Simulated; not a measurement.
# Bi monolayer: phonon inputs changed, part 2 of 2

Which inputs matter for the phonons of Bi monolayer, and which break the run?

DFT LDA, scalar-relativistic, plane waves, PAW.

So far, highest frequency on the path or at a solved wavevector (cm⁻¹): step 3 (response at finite wavevector) 148.

## (5) Test: no field response

The change under test: no field response. Without Born charges the interpolation lacks the dipole term. Against the base run the input also has a 2×2×1 q mesh and a 10×10×1 k mesh.

input.yaml

```yaml
crystal:
  lattice:
    - [4.206414279, 0.0, 0.0]
    - [-2.1032071395, 3.6428616244, 0.0]
    - [0.0, 0.0, 27.26]
  atoms:
    - { symbol: Bi, position: [0.3333333333, 0.6666666667, 0.3983056464] }
    - { symbol: Bi, position: [0.6666666667, 0.3333333333, 0.3353700689] }
  periodic: [true, true, false]
kpoints:
  mp_grid: { grid: [10, 10, 1] }
hamiltonian:
  xc: lda
scf:
  occupations: { method: fixed }
output:
  eigenvalues: true
phonons:
  method: dfpt
  qmesh: [2, 2, 1]
  temperatures: { t_max: 1000, t_step: 50 }
  qpath:
    path:
      - [0.0, 0.0, 0.0]
      - [0.5, 0.0, 0.0]
      - [0.33333333, 0.33333333, 0.0]
      - [0.0, 0.0, 0.0]
    npoints: 10
```

The run is started by

```sh
dft run input.yaml --threads 8 --pin off --max-ram 14336MiB --backend cpu --events-out ev --progress --plain --runs-dir out
```

Numbers of over 12 decimals in the logs are rounded to 6 here.

What it wrote:

```text
[...]
Crystal: 2 atoms, lattice volume = 417.715 Å³
Basis set: ecut = 420 eV, 8041 PW (Γ), exchange–correlation on 60×60×384 points (8 copies of the dense FFT grid, shifted against one another)
Bands: 19, of which v1, the nominal top of the filled ones, is band 15 counted from 1 (14 counted from 0)
Symmetry: 12 space group operations
k-points: 14 of 100 (irreducible under 6 space group operations, time reversal used)
[...]
SCF iter   1: F=—  HF=-24171.188989 eV  |F-HF|=—  |Δ(HF+E_count)|=         —  Δρ=1.28e-3  dr2=4.79e-3  ethr=1.77e-3  ⟨swp⟩=8.4  Hψ=1560  notcnv=0  defer=23
[...]
SCF iter   8: F=-24171.192232 eV  HF=-24171.192232 eV  |F-HF|=5.46e-11  |Δ(HF+E_count)|=  6.26e-10  Δρ=4.28e-8  dr2=7.52e-12  ethr=1.00e-12  ⟨swp⟩=26.2  Hψ=2984  notcnv=0
SCF 1 converged in 8 iterations: F = -24171.192232 eV  dr2 = 7.52e-12
[...]
SCF converged after 8 iterations
Free energy (F): -24171.192232 eV
[...]
Internal energy: -24171.192232 eV  (E = F + TS)
E sigma→0 (E₀):  -24171.192232 eV
Fermi energy:    -4.280890 eV
[...]
--- Band table (eV; the first three rows and the last of 14) ---
  k-point 0: bands = [... 11 lower, -12.9220, -5.3689, -4.2809, -4.2809, -3.7100, -1.6545, -1.6545, -0.4388]
  k-point 1: bands = [... 11 lower, -12.9461, -5.3971, -5.3234, -4.5210, -2.8845, -2.0224, -1.4585, -0.2953]
  k-point 2: bands = [... 11 lower, -13.0563, -6.5737, -5.2815, -5.0082, -3.2938, -1.5643, -1.1528, -0.0218]
  k-point 13: bands = [... 11 lower, -14.4418, -7.8051, -6.7803, -6.2848, -3.0950, -1.5493, -1.1126, 1.7938]
[...]
ASR residual: 5.231e-4 → 0.000e0 eV/Å²; symmetrization residual: 8.006e-5 eV/Å²
[...]
ASR residual per site (eV/Å²): 5.23e-4 5.23e-4
  Γ frequencies (cm⁻¹): 0.00 0.00 0.00 118.80 118.80 147.65
--- Phonons (arbitrary-q DFPT): 2 irreducible q on the 2×2×1 mesh ---
[...]
interpolated dispersion: 31 rows × 6 modes
[...]
zero-point energy: 0.026707 eV/cell   skipped modes (ω ≤ 0): 18, of them read as no rigid motion or as one in doubt: 15 (4.074e-1 modes/cell left out, lowest -11.93 cm⁻¹)   left out of the sums: 6.94e-2 of the cell's modes: C_V's classical limit lies that fraction below 3 k_B per atom; for a crystal, a wire or a layer, F and S can be off by more, and a phonons.interpolated_qmesh denser along its periods is the remedy for the sampling
```

Elapsed: 31 s, on 8 threads of Arm Neoverse V2, shared host; peak memory 1.4 GiB; 3.8 min of CPU time.

This step gave:

```yaml
gap_on_the_k_mesh: 0.5709 eV
sum_rule_residual_before_enforcement: 5.23e-4 eV/Å²
lowest_frequency_on_the_path: -12.02 cm⁻¹
lowest_optical_zone_centre_mode: 118.8 cm⁻¹
lowest_mode_on_the_q_mesh_acoustic_modes_at_gamma_apart: 19.2 cm⁻¹
```

Frequencies (cm⁻¹) solved at each irreducible wavevector; negative means imaginary. Frequencies by wavevector, by row:

```tsv
q in reciprocal lattice units	star	mode 1	mode 2	mode 3	mode 4	mode 5	mode 6
0 0 0	1	0	0	0	118.8	118.8	147.7
0 -0.5 0	3	19.2	24.8	31.9	115	120.2	133.7
```

Patterns of degenerate modes are one choice out of their space. Modes at Γ:

```tsv
mode	frequency (cm⁻¹)	symmetry
1	0.0	acoustic
2	0.0	acoustic
3	0.0	acoustic
4	118.8	Eg
5	118.8	Eg
6	147.7	A1g
```

With no field response the modes at Γ move by up to 0.1 cm⁻¹.

## (6) Test: Fermi-Dirac smearing 0.025 eV

The change under test: Fermi-Dirac smearing 0.025 eV. Smearing changes how the states near the Fermi level or the gap screen a displacement. Against the base run the input also has a 2×2×1 q mesh, no typed dielectric and Born tensors and a 10×10×1 k mesh.

input.yaml: that of step 5 with these lines changed.

```diff
@@ -14,3 +14,3 @@
 scf:
-  occupations: { method: fixed }
+  occupations: { method: fermi_dirac, width: 0.025 }
 output:
```

What it wrote:

```text
[...]
Crystal: 2 atoms, lattice volume = 417.715 Å³
Basis set: ecut = 420 eV, 8041 PW (Γ), exchange–correlation on 60×60×384 points (8 copies of the dense FFT grid, shifted against one another)
Bands: 19, of which v1, the nominal top of the filled ones, is band 15 counted from 1 (14 counted from 0)
Symmetry: 12 space group operations
k-points: 14 of 100 (irreducible under 6 space group operations, time reversal used)
[...]
SCF iter   1: F=—  HF=-24171.188920 eV  |F-HF|=—  |Δ(HF+E_count)|=         —  Δρ=1.26e-3  dr2=4.47e-3  ethr=1.77e-3  ⟨swp⟩=14.0  Hψ=2351  notcnv=0
[...]
SCF iter   9: F=-24171.192232 eV  HF=-24171.192232 eV  |F-HF|=3.64e-11  |Δ(HF+E_count)|=  2.47e-10  Δρ=2.25e-8  dr2=4.45e-12  ethr=1.00e-12  ⟨swp⟩=10.1  Hψ=2144  notcnv=0
SCF 1 converged in 9 iterations: F = -24171.192232 eV  dr2 = 4.45e-12
[...]
WARN: eigensolver did not converge in 10 slots of this pass, the one above among them; of largest residual over every band (k=8): 1 band(s) unlocked (lowest unlocked band 18, counted from 0; max residual 1.50e-3 eV among the unlocked bands, 1.50e-3 eV over every band); of lowest unlocked band (k=0): band 18
[...]
SCF converged after 9 iterations
Free energy (F): -24171.192232 eV
[...]
Internal energy: -24171.192232 eV  (E = F + TS)
E sigma→0 (E₀):  -24171.192232 eV
Entropy (-TS):   -0.000000 eV (-0.000 meV/atom)
Fermi energy:    -3.986905 eV
[...]
--- Band table (eV; the first three rows and the last of 14) ---
  k-point 0: bands = [... 11 lower, -12.9220, -5.3689, -4.2809, -4.2809, -3.7100, -1.6545, -1.6545, -0.4388]
  k-point 1: bands = [... 11 lower, -12.9461, -5.3971, -5.3233, -4.5210, -2.8845, -2.0224, -1.4585, -0.2952]
  k-point 2: bands = [... 11 lower, -13.0563, -6.5737, -5.2815, -5.0082, -3.2938, -1.5643, -1.1528, -0.0218]
  k-point 13: bands = [... 11 lower, -14.4418, -7.8051, -6.7803, -6.2848, -3.0950, -1.5493, -1.1126, 1.7938]
[...]
ASR residual: 5.807e-4 → 0.000e0 eV/Å²; symmetrization residual: 9.191e-5 eV/Å²
[...]
ASR residual per site (eV/Å²): 5.81e-4 5.81e-4
  Γ frequencies (cm⁻¹): 0.00 0.00 0.00 118.80 118.80 147.65
--- Phonons (arbitrary-q DFPT): 2 irreducible q on the 2×2×1 mesh ---
[...]
interpolated dispersion: 31 rows × 6 modes
[...]
```

Wall time 31 s (8 threads); peak memory 1.5 GiB; 3.8 min of CPU time.

Numbers from this step:

* sum-rule residual before enforcement: 5.81e-4 eV/Å²

Frequencies (cm⁻¹) solved at each irreducible wavevector; negative means imaginary. Frequencies by wavevector, by row:

```tsv
q in reciprocal lattice units	star	mode 1	mode 2	mode 3	mode 4	mode 5	mode 6
0 0 0	1	0	0	0	118.8	118.8	147.7
0 -0.5 0	3	19.2	24.8	31.9	115	120.2	133.7
```

Patterns of degenerate modes are one choice out of their space. Modes at Γ:

```tsv
mode	frequency (cm⁻¹)	symmetry
1	0.0	acoustic
2	0.0	acoustic
3	0.0	acoustic
4	118.8	Eg
5	118.8	Eg
6	147.7	A1g
```

With Fermi-Dirac smearing 0.025 eV the modes at Γ move by up to 0.1 cm⁻¹. The gap is many times the width, so the smearing changes the occupations by next to nothing.

## (7) Outcome

| Quantity | Value |
| --- | --- |
| highest optical mode at the zone centre (no LO-TO term), base | 148 cm⁻¹ |
| lowest optical zone-centre mode, base | 119 cm⁻¹ |
| highest optical mode at the zone centre (no LO-TO term), no field response | 148 cm⁻¹ |
| lowest optical zone-centre mode, no field response | 119 cm⁻¹ |
| highest optical mode at the zone centre (no LO-TO term), Fermi-Dirac smearing 0.025 eV | 148 cm⁻¹ |
| lowest optical zone-centre mode, Fermi-Dirac smearing 0.025 eV | 119 cm⁻¹ |

**Reading.** With finite displacements in the unit cell alone the run was refused at the start: finite displacements without a supercell. With no field response the modes at Γ move by up to 0.1 cm⁻¹. With Fermi-Dirac smearing 0.025 eV the modes at Γ move by up to 0.1 cm⁻¹. The gap is many times the width, so the smearing changes the occupations by next to nothing. In a sheet or slab the interpolated bending branch near Γ is rough, since the rotational sum rule isn't imposed. Dielectric tensors refer to the cell with its vacuum. Spin-orbit coupling is left out, which can matter for the heavy elements here. The starting cell was built on a prototype and not taken from a measurement. These are harmonic frequencies at zero temperature: anharmonic shifts, linewidths and thermal expansion are left out.

[Logs are printed without paths, hosts, clocks, repeated set-up lines and the standing remarks that a program may print on its own settings, such as how far it seeks lower states.]

[Hosts, paths, dates, database ids (printed as entryN), source tags and the programs' standing remarks are cut or masked in the printed files.]
